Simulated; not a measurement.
**Changed inputs in constrained RPA: FeI2 (1T sheet)**

Aim: hold the target of a cRPA run on FeI2 (1T sheet) and move one thing at a time.

Program: an electronic-structure code. Level of theory: constrained RPA on PBEsol, plane waves, PAW. Results are calculated unless marked as measured.

Report form: the programs' logs are mostly left out.

In doubt: RPA on norm-conserving files with a d shell is listed as unsure (step 8), so the values of those runs are not to be relied on.

## 1. The structure

The cell holds 3 atoms: 1 Fe and 2 I. Its edges and angles: a = 3.790 Å, b = 3.790 Å, c = 30.583 Å, α = 90.0°, β = 90.0°, γ = 120.0°. Vacuum lies along c.

The structure was relaxed with PBEsol. The structure was generated from a model, not taken from a measurement. The runs that relaxed it are not among those shown. The program's search for lower electronic states was switched off, so nothing shows that the state found is the lowest. Spin-orbit coupling is left out unless a step names it. The default PAW set here is soft_2. Its files were made with PBE. The Coulomb interaction is cut off across the vacuum.

## 2. Base: Fe eg, bands c1 to c2, 6×6×1 mesh, medium accuracy

Constrained RPA screens the interaction with every transition except those inside the target bands, which a later many-body model would treat itself.

Contents of input.yaml:

```yaml
crystal:
  lattice:
    - [0.0, 2.67961577, 2.67961577]
    - [2.67961577, -2.67961577, 0.0]
    - [17.65698339, 17.65698339, -17.65698339]
  atoms:
    - { symbol: Fe, position: [0.0, 0.0, 0.3170311585] }
    - { symbol: I, position: [0.3333333333, 0.6666666667, 0.3614198323] }
    - { symbol: I, position: [0.6666666667, 0.3333333333, 0.2726424846] }
  periodic: [true, true, false]
kpoints:
  mp_grid: { grid: [6, 6, 1] }
hamiltonian:
  xc: pbesol
scf:
  occupations: { method: gaussian, width: 0.08 }
  n_extra_bands: 19
  max_iter: 150
  lower_state_search: "off"
output:
  crpa:
    kmesh: [6, 6, 1]
    target_bands: [c1, c2]
    projections: [{ species: Fe, l: d, shell: 3, orbitals: [dz2, dx2-y2] }]
  local_orbitals:
    kmesh: [12, 12, 1]
    orbitals: [{ species: Fe, l: d, shell: 3, orbitals: [dz2, dx2-y2] }]
    window: { bands: [c1, c2] }
    seedname: lo
```

Started as:

```sh
$ dft run input.yaml --threads 4 --pin off --max-ram 14745MiB --backend cpu --events-out ev --progress --plain --runs-dir out
```

It took 5.8 min on 4 threads of Arm Neoverse V1, shared host; peak memory 2.1 GiB; 22 min of CPU time.

Numbers from this step:

```
U                                                 : 1.643 eV
U prime (inter-orbital)                           : 1.105 eV
J                                                 : 0.2692 eV
bare V                                            : 12.18 eV
bare J                                            : 0.4811 eV
stated bound on U                                 : 0.002890 eV
U over bare V                                     : 0.1349
electrons in the window                           : 0
head of the constrained inverse dielectric matrix : 0.4582
least eigenvalue of the projection's overlap      : 0.4336
target functions                                  : 2
bands in the sums                                 : 54
r.m.s. miss of the model bands                    : 0.001088 eV
width of the target bands                         : 0.9851 eV
weight of the projected orbitals in the window    : 0.6020
```

On the Fe eg shell, screening brings the on-site interaction from 12.2 eV down to U = 1.64 eV.

## 3. Changed: 3×3×1 mesh

input.yaml: that of step 2 with these lines changed.

```diff
@@ -21,9 +21,4 @@
   crpa:
-    kmesh: [6, 6, 1]
+    kmesh: [3, 3, 1]
     target_bands: [c1, c2]
     projections: [{ species: Fe, l: d, shell: 3, orbitals: [dz2, dx2-y2] }]
-  local_orbitals:
-    kmesh: [12, 12, 1]
-    orbitals: [{ species: Fe, l: d, shell: 3, orbitals: [dz2, dx2-y2] }]
-    window: { bands: [c1, c2] }
-    seedname: lo
```

The job ended after 86 s (4 threads; peak memory 1.9 GiB; 5.4 min of CPU time).

This step gave:

```yaml
u: 1.850 eV
u_prime_inter_orbital: 1.304 eV
j: 0.2728 eV
bare_v: 12.37 eV
bare_j: 0.4836 eV
stated_bound_on_u: 0.004252 eV
u_over_bare_v: 0.1495
electrons_in_the_window: 0
head_of_the_constrained_inverse_dielectric_matrix: 0.4837
least_eigenvalue_of_the_projection_s_overlap: 0.4336
target_functions: 2
bands_in_the_sums: 54
width_of_the_target_bands: 0.9851 eV
weight_of_the_projected_orbitals_in_the_window: 0.6020
```

On the Fe eg shell, screening brings the on-site interaction from 12.4 eV down to U = 1.85 eV.

## 4. Changed: sums over states

input.yaml: that of step 3 with these lines changed.

```diff
@@ -21,4 +21,7 @@
   crpa:
-    kmesh: [3, 3, 1]
+    kmesh: [6, 6, 1]
     target_bands: [c1, c2]
     projections: [{ species: Fe, l: d, shell: 3, orbitals: [dz2, dx2-y2] }]
+    accuracy: sum_over_states
+    n_empty_bands: 25
+    ecut_chi: 250
```

It took 57 s on 4 threads; peak memory 1.4 GiB; 3.5 min of CPU time.

This variant gives U = 1.79 eV against 1.64 eV. It is a finite sum over empty states with no bound on its error and stays out of the table below.

## 5. Changed: accuracy low

input.yaml: that of step 4 with these lines changed.

```diff
@@ -24,4 +24,2 @@
     projections: [{ species: Fe, l: d, shell: 3, orbitals: [dz2, dx2-y2] }]
-    accuracy: sum_over_states
-    n_empty_bands: 25
-    ecut_chi: 250
+    accuracy: low
```

The job ended after 3.9 min (4 threads; peak memory 2.1 GiB).

Numbers from this step:

| Item | Value |
| --- | --- |
| U | 1.644 eV |
| U prime (inter-orbital) | 1.108 eV |
| J | 0.2680 eV |
| bare V | 12.18 eV |
| bare J | 0.4811 eV |
| stated bound on U | 0.03978 eV |
| U over bare V | 0.1349 |
| electrons in the window | 0 |
| head of the constrained inverse dielectric matrix | 0.4581 |
| least eigenvalue of the projection's overlap | 0.4336 |
| target functions | 2 |
| bands in the sums | 54 |
| width of the target bands | 0.9851 eV |
| weight of the projected orbitals in the window | 0.6020 |

On the Fe eg shell, screening brings the on-site interaction from 12.2 eV down to U = 1.64 eV.

## 6. Changed: orbitals of another atom

input.yaml: that of step 5 with these lines changed.

```diff
@@ -23,3 +23,2 @@
     target_bands: [c1, c2]
-    projections: [{ species: Fe, l: d, shell: 3, orbitals: [dz2, dx2-y2] }]
-    accuracy: low
+    projections: [{ species: I, l: p }]
```

It took 0.13 s on 4 threads; peak memory 0.087 GiB.

The input was rejected at the start.

The program's message: “Error: invalid value for `output.crpa.projections`: 6 orbital(s) selected but the target window spans 2 band(s); name one orbital per band of it”

The fault put into this input: trial orbitals that do not match the target bands.

## 7. Changed: potentials

input.yaml: that of step 6 with these lines changed.

```diff
@@ -14,2 +14,3 @@
   xc: pbesol
+  pseudopotentials: { kind: paw, source: dft }
 scf:
@@ -23,2 +24,2 @@
     target_bands: [c1, c2]
-    projections: [{ species: I, l: p }]
+    projections: [{ species: Fe, l: d, shell: 3, orbitals: [dz2, dx2-y2] }]
```

Run time: 8.9 min. Hardware: 4 threads; peak memory 5.8 GiB.

This step gave:

* U: 1.641 eV
* U prime (inter-orbital): 1.104 eV
* J: 0.2685 eV
* bare V: 12.18 eV
* bare J: 0.4809 eV
* stated bound on U: 0.002555 eV
* U over bare V: 0.1347
* electrons in the window: 0
* head of the constrained inverse dielectric matrix: 0.4579
* least eigenvalue of the projection's overlap: 0.4615
* target functions: 2
* bands in the sums: 54
* width of the target bands: 0.9848 eV
* weight of the projected orbitals in the window: 0.6286

On the Fe eg shell, screening brings the on-site interaction from 12.2 eV down to U = 1.64 eV.

## 8. Changed: potentials

This step: constrained RPA on PBEsol, plane waves, norm-conserving pseudopotentials.

input.yaml: that of step 7 with these lines changed.

```diff
@@ -14,3 +14,3 @@
   xc: pbesol
-  pseudopotentials: { kind: paw, source: dft }
+  pseudopotentials: { kind: nc }
 scf:
```

Elapsed: 9.3 min, on 4 threads; peak memory 6.8 GiB; 36 min of CPU time.

This step gave:

| Quantity | Value |
| --- | --- |
| U | 1.527 eV |
| U prime (inter-orbital) | 1.010 eV |
| J | 0.2585 eV |
| bare V | 11.99 eV |
| bare J | 0.4724 eV |
| stated bound on U | 0.003257 eV |
| U over bare V | 0.1273 |
| electrons in the window | 0 |
| head of the constrained inverse dielectric matrix | 0.4385 |
| least eigenvalue of the projection's overlap | 0.4495 |
| target functions | 2 |
| bands in the sums | 34 |
| width of the target bands | 0.9900 eV |
| weight of the projected orbitals in the window | 0.6228 |

On the Fe eg shell, screening brings the on-site interaction from 12.0 eV down to U = 1.53 eV.

## 9. Side by side

Times are wall times on 4 threads of Arm Neoverse V1, shared host, good to a factor of about two.

```tsv
run	bare V (eV)	U (eV)	J (eV)	bound on U (eV)	width (eV)	time
target window	12.18	1.643	0.269	0.0029	0.99	5.8 min
3×3×1 mesh	12.37	1.850	0.273	0.0043	0.99	86 s
accuracy low	12.18	1.644	0.268	0.0398	0.99	3.9 min
potentials	12.18	1.641	0.269	0.0026	0.98	8.9 min
potentials	11.99	1.527	0.258	0.0033	0.99	9.3 min
```

## 10. What came out

```
target window : U 1.64 eV, J 0.27 eV
3×3×1 mesh    : U 1.85 eV, J 0.27 eV
accuracy low  : U 1.64 eV, J 0.27 eV
potentials    : U 1.64 eV, J 0.27 eV
potentials    : U 1.53 eV, J 0.26 eV
```

What this shows: 3×3×1 mesh moves U by +0.21 eV at 0.25 times the time. Accuracy low moves U by +0.0002 eV (within the solver's bounds, for the mean over orbitals). Potentials moves U by −0.002 eV (within the solver's bounds, for the mean over orbitals). Potentials moves U by −0.12 eV. The printed bound covers the solver alone, not the mesh, and no denser mesh than the base was run. The parent state is non-magnetic and the interaction static (zero frequency); U depends on the window and the orbitals, so it belongs to this model alone.

[Paths, hosts, dates, memory and timing lines, banners, echoed tables and standing remarks are left out of the program output.]

[Logs are printed without paths, hosts, clocks, repeated set-up lines and the standing remarks that a program may print on its own settings, such as how far it seeks lower states.]

[Runs of the session that timed out or met a known fault of the program may be left out.]

[Hosts, paths, dates, database ids (printed as entryN), source tags and the programs' standing remarks are cut or masked in the printed files.]
